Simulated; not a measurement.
## Al(110): dipole of the cell against applied field, fitted and tested on a withheld row

System: Al(110), 6 Al in the cell. Cell as run: a = 4.050, b = 2.864, c = 25.159 Å, angles 90.0, 90.0, 90.0°, 6 atoms. From the study “How Al(110) screens a field”.

Method: plane-wave DFT, r2SCAN, built-in PAW; screening of a field by a metal slab. The program's warnings: vacuum below Fermi and xc potential rough in thin density. The atoms are held at bulk positions with the tabulated experimental lattice constant.

Results; the value marked ? is withheld:

| applied field (V/Å) | dipole of the cell (e·Å) |
| --- | --- |
| -0.2 | ? |
| -0.1 | -0.0666 |
| -0.05 | -0.0333 |
| 0 | 0.0000 |
| 0.05 | 0.0333 |
| 0.1 | 0.0666 |
| 0.2 | 0.1332 |
| 0.4 | 0.2668 |

What dipole of the cell should the row at applied field = -0.2 V/Å hold? Fit a suitable law to the other rows.

**Law.** In a weak field the induced dipole is proportional to the field, so the points should lie on a straight line whose intercept is the permanent dipole. In symbols, p = c0 + c1 F, with dipole of the cell in e·Å.

**Fit.** Least squares on 7 rows: the means are 0.0857143 for F and 0.0571429 for the value; the sums about the means are Sxx = 0.173571 and Sxy = 0.115724. So c1 = Sxy/Sxx = 0.666724 and c0 = 0.0571429 − c1 × 0.0857143 = -4.9383e-6.

| applied field (V/Å) | computed | fit | computed − fit |
| --- | --- | --- | --- |
| -0.1 | -0.0666 | -0.06668 | 0.00008 |
| -0.05 | -0.0333 | -0.03334 | 0.00004 |
| 0 | 0.0000 | 0.00000 | 0.00000 |
| 0.05 | 0.0333 | 0.03333 | -0.00003 |
| 0.1 | 0.0666 | 0.06667 | -0.00007 |
| 0.2 | 0.1332 | 0.13334 | -0.00014 |
| 0.4 | 0.2668 | 0.26668 | 0.00012 |

The slope, 0.667 e Å²/V, is the response of the cell; times 14.40 eV Å it is a polarisability volume α of 9.6 Å³. Over the cell's area of 11.6 Å², 4πα/A = 10.4 Å, which in a slab model is d (1 − 1/ε).

**Prediction.** At applied field = -0.2 V/Å the law predicts -0.13335 e·Å. The computed value is -0.1332 e·Å, 0.00015 above the prediction (0.1 % of it). The row lies beyond the fitted rows, so this is an extrapolation. The miss is 1.8 times the rms residual of the fit, 0.00008.

Wall times in the study that this comes from, which may hold more runs than are used here (SCF, r2SCAN, Al, 6 atoms, k-mesh 12×18×1, cutoff 500 eV): 8 runs, 45 to 53 s each, on 2 threads of Arm Neoverse V1, shared host.

[Hosts, paths, dates, database ids (printed as entryN), source tags and the programs' standing remarks are cut or masked in the printed files.]

[Maps of the electrostatic potential energy from the program leave out the sawtooth potential of an applied field or a dipole correction, so their vacuum need not be flat; planar profiles and work functions include it.]
